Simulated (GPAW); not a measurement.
**1T-SrClBr monolayer in an electric field**

Wanted: the out-of-plane polarisability of 1T-SrClBr monolayer.

Main program and level: GPAW 26.7.0; GPAW, PAW setups; layer in a repeated cell with vacuum, relaxation of atoms and in-plane cell, in the first sound run; inputs show where later runs differ.

### 1. The starting structure

The cell holds 3 atoms: 1 Br, 1 Sr and 1 Cl. Its edges and angles: a = 4.133 Å, b = 4.133 Å, c = 17.570 Å, α = 90.0°, β = 90.0°, γ = 120.0°. Vacuum lies along c.

As a file:

```cif
data_structure
_symmetry_space_group_name_H-M 'P 1'
_symmetry_Int_Tables_number 1
_cell_length_a 4.1332
_cell_length_b 4.1332
_cell_length_c 17.5701
_cell_angle_alpha 90.000
_cell_angle_beta 90.000
_cell_angle_gamma 120.000
_cell_volume 259.94
loop_
_atom_site_label
_atom_site_type_symbol
_atom_site_fract_x
_atom_site_fract_y
_atom_site_fract_z
_atom_site_occupancy
Br1 Br 0.66667 0.33333 0.39840 1
Sr2 Sr 0.00000 0.00000 0.50856 1
Cl3 Cl 0.33333 0.66667 0.60160 1
```

### 2. Relaxation

Forces are removed first; all later runs use this geometry.

File run.py:

```python
import json
import numpy as np
from ase import Atoms
from ase.filters import FrechetCellFilter
from ase.optimize import BFGS
from gpaw import GPAW, PW

slab = Atoms(
    ['Br', 'Sr', 'Cl'],
    positions=[
        [2.06658, 1.19314, 7.00000],
        [0.00000, 0.00000, 8.93543],
        [-0.00000, 2.38628, 10.57012]],
    cell=[[4.13316, 0.0, 0.0], [-2.06658, 3.57943, 0.0], [0.0, 0.0, 17.5701]],
    pbc=[True, True, True])

slab.calc = GPAW(mode=PW(600), xc='PBE', kpts={'size': (9, 9, 1), 'gamma': True},
                 occupations={'name': 'fermi-dirac', 'width': 0.05}, nbands='160%',
                 convergence={'density': 1e-05}, maxiter=200,
                 symmetry={'tolerance': 1e-3}, txt='slab.txt')
result = {}
# The in-plane cell is free; stress needs a cell that repeats along all three vectors
path = []
opt = BFGS(FrechetCellFilter(slab, mask=[1, 1, 0, 0, 0, 1]), maxstep=0.2)
opt.attach(lambda: path.append((slab.get_potential_energy(), slab.positions.tolist(), slab.get_forces().tolist())))
result['relaxed'] = bool(opt.run(fmax=0.02, steps=45))
result['path'] = path
result['cell'] = slab.cell.tolist()
print('in-plane lattice', slab.cell.cellpar().round(4)[[0, 1, 5]])
energy = slab.get_potential_energy()
fermi = slab.calc.get_fermi_level()
v = slab.calc.get_electrostatic_potential().mean((0, 1)) - fermi
n = slab.calc.get_pseudo_density().mean((0, 1))
L = slab.cell[2, 2]
z = np.arange(len(v)) * L / len(v)
low, high = slab.positions[:, 2].min(), slab.positions[:, 2].max()
below, above = np.interp([low - 4.8, high + 4.8], z, v)
slopes = [np.interp(x, z, np.gradient(v, z)) for x in (low - 4.8, high + 4.8)]
eps = np.array([[slab.calc.get_eigenvalues(k, s) for k in range(len(slab.calc.get_ibz_k_points()))]
                for s in range(slab.calc.get_number_of_spins())]) - fermi
top, bottom = eps[eps < 0].max(), eps[eps > 0].min()
dipole = slab.get_dipole_moment()[2]
print(f'energy {energy:.4f} eV, Fermi level {fermi:.4f} eV, dipole {dipole:.5f} e A')
print(f'potential 4.8 A off the faces, from the Fermi level: lower {below:.4f} eV, upper {above:.4f} eV')
print(f'slope of the potential there: lower {slopes[0]:.5f}, upper {slopes[1]:.5f} eV/A')
print(f'nearest levels on the mesh: {top:.4f} and {bottom:.4f} eV')
print('magnetic moment', round(slab.get_magnetic_moment(), 3))
result.update(energy=energy, fermi=fermi, dipole=dipole, below=below, above=above, slopes=slopes, edges=[top, bottom],
              z=z.tolist(), v=v.tolist(), n=n.tolist(), positions=slab.positions.tolist(),
              forces=slab.get_forces(apply_constraint=False).tolist(), moments=slab.get_magnetic_moments().tolist())
json.dump(result, open('result.json', 'w'))
```

The run is started by

```console
$ OMP_NUM_THREADS=1 OPENBLAS_NUM_THREADS=1 python run.py
```

The program printed:

```text
Step          Energy          fmax
BFGS:    0      -11.707989        0.594323
BFGS:    1      -11.723055        0.563430
BFGS:    2      -11.893993        0.565772
BFGS:    3      -11.909383        0.563996
BFGS:    4      -11.927449        0.499828
BFGS:    5      -11.948152        0.353922
BFGS:    6      -11.965848        0.183938
BFGS:    7      -11.970512        0.105863
BFGS:    8      -11.971120        0.098335
BFGS:    9      -11.971619        0.076865
BFGS:   10      -11.972100        0.042554
BFGS:   11      -11.972484        0.009363
in-plane lattice [  4.5169   4.5169 120.    ]
energy -11.9725 eV, Fermi level -2.5126 eV, dipole 0.05355 e A
potential 4.8 A off the faces, from the Fermi level: lower 5.2473 eV, upper 5.0917 eV
slope of the potential there: lower 0.03119, upper 0.03123 eV/A
nearest levels on the mesh: -2.4806 and 2.8323 eV
magnetic moment 0.0
```

Run time: 9.5 min. Hardware: 1 thread of Intel Xeon Platinum 8259CL at 2.50GHz (Skylake/Cascade Lake), shared host; peak memory 0.43 GiB.

Numbers from this step:

- dipole along the normal: 0.05355 e·Å
- levels nearest the Fermi level on the mesh: -2.481, 2.832 eV from the Fermi level

Electrostatic potential energy of an electron (without an applied field's), less the Fermi level, planar mean against z:

```
z (Å)  electrostatic potential energy of an electron (without an applied field's), less the Fermi level, planar mean (eV)
    0                                                                                                                5.17
    1                                                                                                                5.20
    2                                                                                                                5.23
    3                                                                                                                5.26
    4                                                                                                                5.29
    5                                                                                                                5.30
    6                                                                                                                4.79
    7                                                                                                               -4.33
    8                                                                                                               -2.17
    9                                                                                                               -9.82
   10                                                                                                               -6.19
   11                                                                                                                2.37
   12                                                                                                                4.89
   13                                                                                                                5.02
   14                                                                                                                5.06
   15                                                                                                                5.09
   16                                                                                                                5.12
   17                                                                                                                5.15
```

The pseudo valence density, planar mean by z:

z (Å), pseudo valence density, planar mean (e/Å³) and a bar:
```
      3.5      0.000 
      4.0      0.000 
      4.5      0.000 
      5.0      0.001 
      5.5      0.007 
      6.0      0.031 ##
      6.5      0.128 #########
      7.0      0.234 ################
      7.5      0.244 ################
      8.0      0.239 ################
      8.5      0.316 #####################
      9.0      0.448 ##############################
      9.5      0.314 #####################
     10.0      0.312 #####################
     10.5      0.273 ##################
     11.0      0.141 #########
     11.5      0.031 ##
     12.0      0.006 
     12.5      0.001 
     13.0      0.000 
     13.5      0.000 
     14.0      0.000
```

The relaxation lowered the energy of the cell by 0.264 eV (energies extrapolated to zero smearing; the optimiser's log prints free energies). The largest force left on a free atom is 0.0094 eV/Å.

### 3. The slab's potential

With the geometry fixed, the planar mean of the potential gives the vacuum level on each side.

This step: GPAW, PAW setups; slab in vacuum (GPAW 26.7.0).

The cell differs from the one that the last finished run ended in (c 17.570 → 16.985 Å).

run.py: that of step 2 with these lines changed.

```diff
@@ -3,4 +3,2 @@
 from ase import Atoms
-from ase.filters import FrechetCellFilter
-from ase.optimize import BFGS
 from gpaw import GPAW, PW
@@ -10,21 +8,14 @@
     positions=[
-        [2.06658, 1.19314, 7.00000],
-        [0.00000, 0.00000, 8.93543],
-        [-0.00000, 2.38628, 10.57012]],
-    cell=[[4.13316, 0.0, 0.0], [-2.06658, 3.57943, 0.0], [0.0, 0.0, 17.5701]],
-    pbc=[True, True, True])
+        [2.25845, 1.30392, 7.00000],
+        [-0.00000, 0.00000, 8.62728],
+        [0.00000, 2.60783, 9.98532]],
+    cell=[[4.51691, -0.0, 0.0], [-2.25845, 3.91176, 0.0], [0.0, 0.0, 16.9853]],
+    pbc=[True, True, False])
 
-slab.calc = GPAW(mode=PW(600), xc='PBE', kpts={'size': (9, 9, 1), 'gamma': True},
+slab.calc = GPAW(mode=PW(400), xc='PBE', kpts={'size': (9, 9, 1), 'gamma': True},
                  occupations={'name': 'fermi-dirac', 'width': 0.05}, nbands='160%',
                  convergence={'density': 1e-05}, maxiter=200,
+                 poissonsolver={'dipolelayer': 'xy'},
                  symmetry={'tolerance': 1e-3}, txt='slab.txt')
 result = {}
-# The in-plane cell is free; stress needs a cell that repeats along all three vectors
-path = []
-opt = BFGS(FrechetCellFilter(slab, mask=[1, 1, 0, 0, 0, 1]), maxstep=0.2)
-opt.attach(lambda: path.append((slab.get_potential_energy(), slab.positions.tolist(), slab.get_forces().tolist())))
-result['relaxed'] = bool(opt.run(fmax=0.02, steps=45))
-result['path'] = path
-result['cell'] = slab.cell.tolist()
-print('in-plane lattice', slab.cell.cellpar().round(4)[[0, 1, 5]])
 energy = slab.get_potential_energy()
```

The program printed:

```text
energy -11.9235 eV, Fermi level -2.3646 eV, dipole 0.04204 e A
potential 4.8 A off the faces, from the Fermi level: lower 5.3275 eV, upper 4.8970 eV
slope of the potential there: lower -0.00003, upper 0.00002 eV/A
nearest levels on the mesh: -2.5260 and 2.7743 eV
magnetic moment 0.0
```

Wall time 33 s (1 thread); peak memory 0.22 GiB.

This step gave:

```
dipole along the normal                    : 0.04204 e·Å
levels nearest the Fermi level on the mesh : -2.526, 2.774 eV from the Fermi level
upper work function                        : 4.897 eV
lower work function                        : 5.328 eV
upper ionisation energy                    : 7.423 eV
```

Table of electrostatic potential energy of an electron (without an applied field's), less the Fermi level, planar mean by z:

| z (Å) | electrostatic potential energy of an electron (without an applied field's), less the Fermi level, planar mean (eV) |
| --- | --- |
| 0.0 | 5.11 |
| 0.5 | 5.33 |
| 1.0 | 5.33 |
| 1.5 | 5.33 |
| 2.0 | 5.33 |
| 2.5 | 5.33 |
| 3.0 | 5.33 |
| 3.5 | 5.33 |
| 4.0 | 5.32 |
| 4.5 | 5.31 |
| 5.0 | 5.27 |
| 5.5 | 5.03 |
| 6.0 | 3.89 |
| 6.5 | -0.887 |
| 7.0 | -7.79 |
| 7.5 | -3.47 |
| 8.0 | -3.37 |
| 8.5 | -9.53 |
| 9.0 | -6.83 |
| 9.5 | -4.18 |
| 10.0 | -8.49 |
| 10.5 | 0.00737 |
| 11.0 | 3.89 |
| 11.5 | 4.70 |
| 12.0 | 4.86 |
| 12.5 | 4.89 |
| 13.0 | 4.90 |
| 13.5 | 4.90 |
| 14.0 | 4.90 |
| 14.5 | 4.90 |
| 15.0 | 4.90 |
| 15.5 | 4.90 |
| 16.0 | 4.90 |
| 16.5 | 4.90 |

The pseudo valence density, planar mean by z:

z (Å), pseudo valence density, planar mean (e/Å³) and a bar:
```
        3      0.000 
        4      0.000 
        5      0.003 
        6      0.077 ######
        7      0.225 ###################
        8      0.258 #####################
        9      0.364 ##############################
       10      0.267 ######################
       11      0.060 #####
       12      0.002 
       13      0.000 
       14      0.000
```

The layer is gapped, so the Fermi level lies somewhere inside the gap, set by smearing and numerics, and these work functions are no property of the material; the band edges below the vacuum level are. The potential is flat to 3.4e-5 eV/Å where it is read, so the vacuum is wide enough.

### 4. In a field

A uniform field along the normal polarises the slab; the atoms stay fixed, so this is the electronic response alone.

run.py: that of step 3 with these lines changed.

```diff
@@ -4,2 +4,3 @@
 from gpaw import GPAW, PW
+from gpaw.external import ConstantElectricField
 
@@ -18,2 +19,3 @@
                  poissonsolver={'dipolelayer': 'xy'},
+                 external=ConstantElectricField(-0.2, [0, 0, 1]),
                  symmetry={'tolerance': 1e-3}, txt='slab.txt')
```

The program printed:

```text
energy -11.9224 eV, Fermi level -2.6605 eV, dipole -0.03140 e A
potential 4.8 A off the faces, from the Fermi level: lower 5.2430 eV, upper 5.5645 eV
slope of the potential there: lower -0.00002, upper 0.00004 eV/A
nearest levels on the mesh: -2.1564 and 3.0173 eV
magnetic moment 0.0
```

The job ended after 72 s (1 thread; peak memory 0.31 GiB).

This step gave:

```
dipole along the normal                                         : -0.03140 e·Å
levels nearest the Fermi level on the mesh                      : -2.156, 3.017 eV from the Fermi level
potential below the slab, the applied field's own ramp left out : 5.243 eV from the Fermi level
potential above the slab, the applied field's own ramp left out : 5.565 eV from the Fermi level
```

The electrostatic potential energy of an electron (without an applied field's), less the Fermi level, planar mean by z:

z (Å), electrostatic potential energy of an electron (without an applied field's), less the Fermi level, planar mean (eV) and a bar from the least value:
```
      0.0       5.40 ##############################
      0.5       5.24 #############################
      1.0       5.24 #############################
      1.5       5.24 #############################
      2.0       5.24 #############################
      2.5       5.24 #############################
      3.0       5.24 #############################
      3.5       5.24 #############################
      4.0       5.24 #############################
      4.5       5.23 #############################
      5.0       5.19 #############################
      5.5       4.97 #############################
      6.0       3.85 ###########################
      6.5      -0.87 #################
      7.0      -7.70 ###
      7.5      -3.30 ############
      8.0      -3.12 ############
      8.5      -9.22 
      9.0      -6.46 ######
      9.5      -3.73 ###########
     10.0      -7.97 ###
     10.5       0.59 ####################
     11.0       4.53 ############################
     11.5       5.36 ##############################
     12.0       5.52 ##############################
     12.5       5.56 ##############################
     13.0       5.56 ##############################
     13.5       5.56 ##############################
     14.0       5.56 ##############################
     14.5       5.56 ##############################
     15.0       5.56 ##############################
     15.5       5.56 ##############################
     16.0       5.56 ##############################
     16.5       5.56 ##############################
```

Force by atom:

| atom | x (eV/Å) | y (eV/Å) | z (eV/Å) | size |
| --- | --- | --- | --- | --- |
| Br1 | 0.000 | 0.000 | 0.078 | 0.078 |
| Sr2 | 0.000 | 0.000 | -0.159 | 0.159 |
| Cl3 | 0.000 | 0.000 | 0.081 | 0.081 |

The dipole is now -0.0314 e Å, against 0.042 in the run without a field.

### 5. In a field

run.py: that of step 4 with these lines changed.

```diff
@@ -19,3 +19,3 @@
                  poissonsolver={'dipolelayer': 'xy'},
-                 external=ConstantElectricField(-0.2, [0, 0, 1]),
+                 external=ConstantElectricField(-0.1, [0, 0, 1]),
                  symmetry={'tolerance': 1e-3}, txt='slab.txt')
```

The program printed:

```text
energy -11.9211 eV, Fermi level -2.6902 eV, dipole 0.00533 e A
potential 4.8 A off the faces, from the Fermi level: lower 5.4628 eV, upper 5.4082 eV
slope of the potential there: lower -0.00003, upper 0.00003 eV/A
nearest levels on the mesh: -2.1635 and 3.0808 eV
magnetic moment 0.0
```

Wall time 74 s (1 thread); peak memory 0.31 GiB.

Numbers from this step:

| Property | Result |
| --- | --- |
| dipole along the normal | 0.005329 e·Å |
| levels nearest the Fermi level on the mesh | -2.164, 3.081 eV from the Fermi level |
| potential below the slab, the applied field's own ramp left out | 5.463 eV from the Fermi level |
| potential above the slab, the applied field's own ramp left out | 5.408 eV from the Fermi level |

Table of electrostatic potential energy of an electron (without an applied field's), less the Fermi level, planar mean by z:

z (Å), electrostatic potential energy of an electron (without an applied field's), less the Fermi level, planar mean (eV) and a bar from the least value:
```
      0.0       5.44 ##############################
      0.5       5.46 ##############################
      1.0       5.46 ##############################
      1.5       5.46 ##############################
      2.0       5.46 ##############################
      2.5       5.46 ##############################
      3.0       5.46 ##############################
      3.5       5.46 ##############################
      4.0       5.46 ##############################
      4.5       5.45 ##############################
      5.0       5.41 ##############################
      5.5       5.18 #############################
      6.0       4.05 ###########################
      6.5      -0.70 #################
      7.0      -7.57 ###
      7.5      -3.21 ############
      8.0      -3.07 #############
      8.5      -9.20 
      9.0      -6.47 ######
      9.5      -3.78 ###########
     10.0      -8.05 ##
     10.5       0.48 ####################
     11.0       4.39 ############################
     11.5       5.21 #############################
     12.0       5.37 ##############################
     12.5       5.40 ##############################
     13.0       5.41 ##############################
     13.5       5.41 ##############################
     14.0       5.41 ##############################
     14.5       5.41 ##############################
     15.0       5.41 ##############################
     15.5       5.41 ##############################
     16.0       5.41 ##############################
     16.5       5.41 ##############################
```

Force by atom:

```csv
atom,x (eV/Å),y (eV/Å),z (eV/Å),size
Br1,0.0000,0.0000,0.0489,0.0489
Sr2,0.0000,0.0000,-0.0929,0.0929
Cl3,0.0000,0.0000,0.0431,0.0431
```

The dipole is now 0.00533 e Å, against 0.042 in the run without a field.

### 6. In a field

run.py: that of step 5 with these lines changed.

```diff
@@ -19,3 +19,3 @@
                  poissonsolver={'dipolelayer': 'xy'},
-                 external=ConstantElectricField(-0.1, [0, 0, 1]),
+                 external=ConstantElectricField(-0.05, [0, 0, 1]),
                  symmetry={'tolerance': 1e-3}, txt='slab.txt')
```

The program printed:

```text
energy -11.9218 eV, Fermi level -2.7103 eV, dipole 0.02369 e A
potential 4.8 A off the faces, from the Fermi level: lower 5.5780 eV, upper 5.3354 eV
slope of the potential there: lower -0.00003, upper 0.00003 eV/A
nearest levels on the mesh: -2.1619 and 3.1122 eV
magnetic moment 0.0
```

It took 73 s on 1 thread; peak memory 0.31 GiB.

### 7. In a field

run.py: that of step 6 with these lines changed.

```diff
@@ -19,3 +19,3 @@
                  poissonsolver={'dipolelayer': 'xy'},
-                 external=ConstantElectricField(-0.05, [0, 0, 1]),
+                 external=ConstantElectricField(0.05, [0, 0, 1]),
                  symmetry={'tolerance': 1e-3}, txt='slab.txt')
```

The program printed:

```text
energy -11.9260 eV, Fermi level -2.7609 eV, dipole 0.06039 e A
potential 4.8 A off the faces, from the Fermi level: lower 5.8191 eV, upper 5.2006 eV
slope of the potential there: lower -0.00004, upper 0.00002 eV/A
nearest levels on the mesh: -2.1480 and 3.1751 eV
magnetic moment 0.0
```

It took 87 s on 1 thread; peak memory 0.31 GiB.

(Continued in part 2 of 2.)

[Logs are printed without paths, hosts, clocks, repeated set-up lines and the standing remarks that a program may print on its own settings, such as how far it seeks lower states.]

[Hosts, paths, dates, database ids (printed as entryN), source tags and the programs' standing remarks are cut or masked in the printed files.]
